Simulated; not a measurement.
# What other settings do to the phonons of ZrSeS monolayer, Janus, part 2 of 2

Aim: a phonon run on ZrSeS monolayer, Janus at the usual settings, then tests of other inputs against it.

DFT PBEsol, scalar-relativistic, plane waves, PAW.

So far, highest frequency on the path or at a solved wavevector (cm⁻¹): step 3 (response at finite wavevector) 320.

## 4. Test: a smaller cell

The change under test: a smaller cell. A smaller cell should stiffen most modes. Against the base run the input also has a 2×2×1 q mesh, its own field response in place of the typed tensors and a cap on SCF iterations.

The program solves this slab on a cell height of its own, 29.5 Å, in place of the one typed.

File input.yaml:

```yaml
crystal:
  lattice:
    - [3.500818399, 0.0, 0.0]
    - [-1.7504091995, 3.0317976675, 0.0]
    - [0.0, 0.0, 28.5]
  atoms:
    - { symbol: Zr, position: [0.0, 0.0, 0.3349301744] }
    - { symbol: S, position: [0.3333333333, 0.6666666667, 0.3812552825] }
    - { symbol: Se, position: [0.6666666667, 0.3333333333, 0.2804812097] }
  periodic: [true, true, false]
kpoints:
  mp_grid: { grid: [12, 12, 1] }
hamiltonian:
  xc: pbesol
scf:
  occupations: { method: fixed }
  max_iter: 50
output:
  eigenvalues: true
phonons:
  method: dfpt
  dielectric: true
  qmesh: [2, 2, 1]
  temperatures: { t_max: 1000, t_step: 50 }
  qpath:
    path:
      - [0.0, 0.0, 0.0]
      - [0.5, 0.0, 0.0]
      - [0.33333333, 0.33333333, 0.0]
      - [0.0, 0.0, 0.0]
    npoints: 10
  isolated: true
```

Launch:

```console
$ dft run input.yaml --threads 8 --pin off --max-ram 14336MiB --backend cpu --events-out ev --progress --plain --runs-dir out
```

Numbers of over 12 decimals in the logs are rounded to 6 here.

The log of the run:

```text
Warning: crystal.periodic: the lattice vector that does not repeat stood 0.000° off the slab's normal, 28.500 Å along it as the deck builds it. The run solves the slab on a vector along the normal, 29.544 Å long, with every atom where it was (on the deck's vector they left 25.63 Å outside them, and the widest stretch free of ions among them is 1.55 Å). A fractional position that the run reports is one of the run's ce [...]
[...]
crystal.periodic: the lattice vector that does not repeat stood 0.000° off the slab's normal, 28.500 Å along it as the deck builds it. The run solves the slab on a vector along the normal, 29.544 Å long, with every atom where it was (on the deck's vector they left 25.63 Å outside them, and the widest stretch free of ions among them is 1.55 Å). A fractional position that the run reports is one of the run's cell, which [...]
[...]
Crystal: 3 atoms, lattice volume = 313.575 Å³
Basis set: ecut = 420 eV, 6129 PW (Γ), exchange–correlation on 48×48×400 points (8 copies of the dense FFT grid, shifted against one another)
Bands: 21, of which v1, the nominal top of the filled ones, is band 17 counted from 1 (16 counted from 0)
Symmetry: 6 space group operations
k-points: 43 of 144 (irreducible under 2 space group operations, time reversal used)
[...]
SCF iter   1: F=—  HF=-10441.564654 eV  |F-HF|=—  |Δ(HF+E_count)|=         —  Δρ=2.74e-3  dr2=9.73e-2  ethr=1.77e-3  ⟨swp⟩=7.3  Hψ=4880  notcnv=0  defer=86
[...]
SCF iter  10: F=-10441.551837 eV  HF=-10441.551837 eV  |F-HF|=1.04e-10  |Δ(HF+E_count)|=   4.16e-9  Δρ=2.31e-7  dr2=6.88e-11  ethr=1.00e-12  ⟨swp⟩=20.1  Hψ=10034  notcnv=0
SCF 1 converged in 10 iterations: F = -10441.551837 eV  dr2 = 6.88e-11
[...]
Bands: 18, of which v1, the nominal top of the filled ones, is band 17 counted from 1 (16 counted from 0)
k-points: 56
[...]
Eigensolver: Dense (56 Hₖ)
SCF iter   1: F=—  HF=-10441.546943 eV  |F-HF|=—  |Δ(HF+E_count)|=         —  Δρ=5.36e-5  dr2=5.18e-6  ethr=1.00e-1
[...]
SCF iter   5: F=-10441.546944 eV  HF=-10441.546944 eV  |F-HF|=1.34e-8  |Δ(HF+E_count)|=   1.40e-7  Δρ=4.66e-6  dr2=2.32e-8  ethr=1.21e-9
SCF 1 converged in 5 iterations: F = -10441.546944 eV  dr2 = 2.32e-8
[...]
SCF converged after 10 iterations
Free energy (F): -10441.551837 eV
[...]
Internal energy: -10441.551837 eV  (E = F + TS)
E sigma→0 (E₀):  -10441.551837 eV
Fermi energy:    -5.412729 eV
[...]
--- Band table (eV; the first three rows and the last of 43) ---
  k-point 0: bands = [... 13 lower, -8.9582, -7.0876, -5.4127, -5.4127, -4.3452, -4.3452, -3.3749, -0.4912]
  k-point 1: bands = [... 13 lower, -8.9052, -6.8571, -6.1106, -5.7760, -4.2051, -3.9272, -3.2180, -0.6059]
  k-point 2: bands = [... 13 lower, -8.7798, -7.4112, -6.4207, -6.2788, -4.3290, -3.2859, -2.8821, -1.1317]
  k-point 42: bands = [... 13 lower, -8.8077, -8.3235, -8.1608, -7.1293, -3.6781, -3.0300, -1.9282, -0.8564]
[...]
ASR residual: 3.431e-4 → 0.000e0 eV/Å²; symmetrization residual: 1.124e-5 eV/Å²
  ASR residual per site (eV/Å²): 3.30e-4 2.28e-4 3.43e-4
  Γ frequencies (cm⁻¹): 0.00 0.00 0.00 180.25 180.25 268.76 301.49 301.49 371.39
  ε∞ (high-frequency dielectric tensor):
        4.280157     0.000000     0.000000
        0.000000     4.280157    -0.000000
        0.000000     0.000000     1.166660
[...]
7.711803     0.000000     0.000000
        0.000000     7.711803    -0.000000
        0.000000     0.000000     0.391826
[...]
Born effective charges Z* (e; rows j = field, columns β = displacement):
    site 0:
         7.51175   -0.00000    0.00000
        -0.00000    7.51175   -0.00000
         0.00000   -0.00000    0.34701
    site 1:
        -3.83416    0.00000   -0.00000
         0.00000   -3.83416   -0.00000
        -0.00000    0.00000   -0.19979
    site 2:
        -3.67759   -0.00000   -0.00000
         0.00000   -3.67759    0.00000
        -0.00000   -0.00000   -0.14722
  Z* charge neutrality: 1.335e-3 e pre-enforcement
[...]
optical modes at Γ without the LO–TO term, one row a degenerate level:
      ω (cm⁻¹)  modes    IR ((D/Å)²/amu)
        180.25      2            24.8167
        268.76      1             0.0047
        301.49      2            32.7847
        371.39      1             0.0608
--- Phonons (arbitrary-q DFPT): 2 irreducible q on the 2×2×1 mesh ---
[...]
interpolated dispersion: 31 rows × 9 modes
[...]
zero-point energy: 0.122336 eV/cell   skipped modes (ω ≤ 0): 7, of them read as no rigid motion or as one in doubt: 4 (6.750e-2 modes/cell left out, lowest -10.27 cm⁻¹)   left out of the sums: 8.33e-3 of the cell's modes: C_V's classical limit lies that fraction below 3 k_B per atom; for a crystal, a wire or a layer, F and S can be off by more, and a phonons.interpolated_qmesh denser along its periods is the remedy for the sampling
```

The job ended after 88 s (8 threads of Arm Neoverse V2, shared host; peak memory 1.8 GiB; 11 min of CPU time).

The run finished. A setting was moved off its sound value on purpose, so it serves as a test and not as the result.

The fault put into the input: a cell 5 % too short on each side.

## 5. Test: a typed displacement of 0.01 Å

The change under test: a typed displacement of 0.01 Å. A short step drowns in force noise and a long one picks up anharmonic terms. Against the base run the input also has finite displacements, to which this key belongs, in place of linear response, in a 2×2×1 supercell and no typed dielectric and Born tensors.

input.yaml, as its differences from that of step 4:

```diff
@@ -2,5 +2,5 @@
   lattice:
-    - [3.500818399, 0.0, 0.0]
-    - [-1.7504091995, 3.0317976675, 0.0]
-    - [0.0, 0.0, 28.5]
+    - [3.6850719989, 0.0, 0.0]
+    - [-1.8425359995, 3.1913659658, 0.0]
+    - [0.0, 0.0, 30.0]
   atoms:
@@ -16,3 +16,2 @@
   occupations: { method: fixed }
-  max_iter: 50
 output:
@@ -20,5 +19,4 @@
 phonons:
-  method: dfpt
-  dielectric: true
-  qmesh: [2, 2, 1]
+  method: fd
+  supercell: [2, 2, 1]
   temperatures: { t_max: 1000, t_step: 50 }
@@ -31,2 +29,2 @@
     npoints: 10
-  isolated: true
+  amplitude: 0.01
```

The log of the run:

```text
[...]
Crystal: 12 atoms, lattice volume = 1411.250 Å³
Basis set: ecut = 420 eV, 27701 PW (Γ), exchange–correlation on 100×100×432 points (8 copies of the dense FFT grid, shifted against one another)
Bands: 82, of which v1, the nominal top of the filled ones, is band 68 counted from 1 (67 counted from 0)
Symmetry: 24 space group operations
k-points: 7 of 36 (time reversal used)
[...]
SCF iter   1: F=—  HF=-41768.287222 eV  |F-HF|=—  |Δ(HF+E_count)|=         —  Δρ=9.31e-8  dr2=7.71e-11  ethr=7.35e-12  ⟨swp⟩=3.0  Hψ=1451  notcnv=0
[...]
SCF iter   2: F=-41768.287222 eV  HF=-41768.287222 eV  |F-HF|=3.06e-10  |Δ(HF+E_count)|=  9.75e-10  Δρ=4.91e-8  dr2=2.52e-11  ethr=1.00e-12  ⟨swp⟩=5.0  Hψ=1769  notcnv=0
SCF 1 converged in 2 iterations: F = -41768.287222 eV  dr2 = 2.52e-11
[...]
Symmetry: 2 space group operations
k-points: 13 of 36 (time reversal used)
iter 1 solved again at ethr=2.42e-7 eV; its pass at ethr=3.10e-3 eV (dr2=3.29e-4 eV) is discarded
[...]
SCF iter  10: F=-41768.286772 eV  HF=-41768.286772 eV  |F-HF|=1.53e-10  |Δ(HF+E_count)|=   1.20e-9  Δρ=3.92e-8  dr2=4.91e-11  ethr=1.00e-12  ⟨swp⟩=6.3  Hψ=4267  notcnv=0
SCF 2 converged in 10 iterations: F = -41768.286772 eV  dr2 = 4.91e-11
[...]
SCF iter   7: F=-41768.286774 eV  HF=-41768.286774 eV  |F-HF|=2.91e-11  |Δ(HF+E_count)|=  1.96e-10  Δρ=1.87e-8  dr2=6.25e-12  ethr=1.00e-12  ⟨swp⟩=6.0  Hψ=4185  notcnv=0
SCF 3 converged in 7 iterations: F = -41768.286774 eV  dr2 = 6.25e-12
[...]
SCF iter  10: F=-41768.286865 eV  HF=-41768.286865 eV  |F-HF|=8.73e-11  |Δ(HF+E_count)|=   1.08e-9  Δρ=2.61e-8  dr2=1.33e-11  ethr=1.00e-12  ⟨swp⟩=6.5  Hψ=4381  notcnv=0
SCF 4 converged in 10 iterations: F = -41768.286865 eV  dr2 = 1.33e-11
[...]
SCF iter   6: F=-41768.286856 eV  HF=-41768.286856 eV  |F-HF|=1.31e-10  |Δ(HF+E_count)|=  5.38e-10  Δρ=5.04e-8  dr2=2.42e-11  ethr=1.00e-12  ⟨swp⟩=5.3  Hψ=4721  notcnv=0
SCF 5 converged in 6 iterations: F = -41768.286856 eV  dr2 = 2.42e-11
[...]
SCF iter  10: F=-41768.286892 eV  HF=-41768.286892 eV  |F-HF|=7.93e-10  |Δ(HF+E_count)|=   1.36e-9  Δρ=2.94e-8  dr2=1.79e-11  ethr=1.00e-12  ⟨swp⟩=6.0  Hψ=4241  notcnv=0
SCF 6 converged in 10 iterations: F = -41768.286892 eV  dr2 = 1.79e-11
[...]
SCF iter   6: F=-41768.286900 eV  HF=-41768.286900 eV  |F-HF|=7.13e-10  |Δ(HF+E_count)|=   3.00e-9  Δρ=6.04e-8  dr2=6.96e-11  ethr=1.00e-12  ⟨swp⟩=6.3  Hψ=4450  notcnv=0
SCF 7 converged in 6 iterations: F = -41768.286900 eV  dr2 = 6.96e-11
SCF converged after 2 iterations
Free energy (F): -41768.287222 eV
[...]
Internal energy: -41768.287222 eV  (E = F + TS)
E sigma→0 (E₀):  -41768.287222 eV
Fermi energy:    -5.783783 eV
[...]
--- Forces (eV/Å), atoms counted from 1 ---
  atom   1  Zr    -0.00000000     0.00000000     0.00007736
  atom   2  S      0.00000000     0.00000000    -0.00004781
  atom   3  Se    -0.00000000    -0.00000000    -0.00002943
  atom   4  Zr    -0.00000000     0.00000000     0.00007736
  atom   5  S      0.00000000     0.00000000    -0.00004781
  atom   6  Se    -0.00000000    -0.00000000    -0.00002943
  atom   7  Zr    -0.00000000     0.00000000     0.00007736
  atom   8  S      0.00000000     0.00000000    -0.00004781
  atom   9  Se    -0.00000000    -0.00000000    -0.00002943
  atom  10  Zr     0.00000000     0.00000000     0.00007736
  atom  11  S      0.00000000     0.00000000    -0.00004781
  atom  12  Se    -0.00000000    -0.00000000    -0.00002943
  max |Σ_I F_I| component: 4.66e-7 eV/Å
--- Band table (eV; the first three rows and the last of 7) ---
  k-point 0: bands = [... 64 lower, -6.8314, -6.8314, -5.7838, -5.7838, -5.2111, -5.2111, -5.2111, -4.5880, ... 10 higher]
  k-point 1: bands = [... 64 lower, -6.8829, -6.8437, -6.3418, -6.0399, -5.1641, -4.9194, -4.9194, -4.5057, ... 10 higher]
  k-point 2: bands = [... 64 lower, -6.9788, -6.8425, -6.5779, -6.4449, -5.0380, -4.6089, -4.4031, -4.4031, ... 10 higher]
  k-point 6: bands = [... 64 lower, -7.4219, -6.6427, -6.6427, -6.6427, -4.2783, -4.2783, -4.2783, -3.8338, ... 10 higher]
--- Phonons: 6 displaced members + reference (amplitude 0.01 Å, Σ member SCF iterations 49) ---
  symmetry images taken by strict's conditions (phonons.symmetry_images: auto; settled by no image being taken that strict refuses)
  ASR residual: 1.022e-3 → 0.000e0 eV/Å²; symmetrization residual: 2.612e-4 eV/Å²
  largest component of a force at the reference: 7.7e-5 eV/Å
  ASR residual per site (eV/Å²): 9.28e-4 1.02e-3 6.25e-4
  Γ frequencies (cm⁻¹): 0.00 0.00 0.00 116.65 116.65 223.13 223.13 227.65 319.51
[...]
```

The job ended after 86 s (8 threads; peak memory 4.6 GiB; 11 min of CPU time).

This step gave:

* atoms in the supercell: 12
* sum-rule residual before enforcement: 0.001022 eV/Å²
* mean frequency: 175.5 cm⁻¹
* lowest optical zone-centre mode: 116.7 cm⁻¹
* zero-point energy per atom: 32.63 meV
* heat capacity at 300 K: 23.27 J/(mol atoms K)
* vibrational entropy at 300 K: 33.27 J/(mol atoms K)

Without the LO-TO term. Patterns of degenerate modes are one choice out of their space. The modes at Γ (shares of kinetic energy by element, %):

| mode | frequency (cm⁻¹) | symmetry | Zr % | S % | Se % |
| --- | --- | --- | --- | --- | --- |
| 1 | 0.0 | acoustic | 45 | 16 | 39 |
| 2 | 0.0 | acoustic | 45 | 16 | 39 |
| 3 | 0.0 | acoustic | 45 | 16 | 39 |
| 4 | 116.7 | E | 48 | 0 | 52 |
| 5 | 116.7 | E | 48 | 0 | 52 |
| 6 | 223.1 | E | 7 | 84 | 9 |
| 7 | 223.1 | E | 7 | 84 | 9 |
| 8 | 227.7 | A1 | 22 | 18 | 60 |
| 9 | 319.5 | A1 | 33 | 66 | 1 |

With finite displacements and a typed displacement of 0.01 Å in place of linear response, the modes at Γ move by up to 0.1 cm⁻¹.

## 6. Outcome

```json
{
  "highest optical mode at the zone centre (no LO-TO term), base": "319 cm⁻¹",
  "lowest optical zone-centre mode, base": "117 cm⁻¹",
  "highest optical mode at the zone centre (no LO-TO term), a typed displacement of 0.01 Å": "320 cm⁻¹",
  "lowest optical zone-centre mode, a typed displacement of 0.01 Å": "117 cm⁻¹"
}
```

What this shows: Of the tests that ran, the largest move (78.4 cm⁻¹) comes with a smaller cell. With a smaller cell the modes at Γ move by up to 78.4 cm⁻¹, and the result is not to be trusted. With finite displacements and a typed displacement of 0.01 Å in place of linear response, the modes at Γ move by up to 0.1 cm⁻¹. In a sheet or slab the interpolated bending branch near Γ is rough, since the rotational sum rule isn't imposed. Dielectric tensors refer to the cell with its vacuum. The program warns that the interpolation holds no quadrupole term, so branches close to Γ can be off in this crystal. The starting cell was built on a prototype and not taken from a measurement. These are harmonic frequencies at zero temperature: anharmonic shifts, linewidths and thermal expansion are left out.

[Logs are printed without paths, hosts, clocks, repeated set-up lines and the standing remarks that a program may print on its own settings, such as how far it seeks lower states.]

[Hosts, paths, dates, database ids (printed as entryN), source tags and the programs' standing remarks are cut or masked in the printed files.]
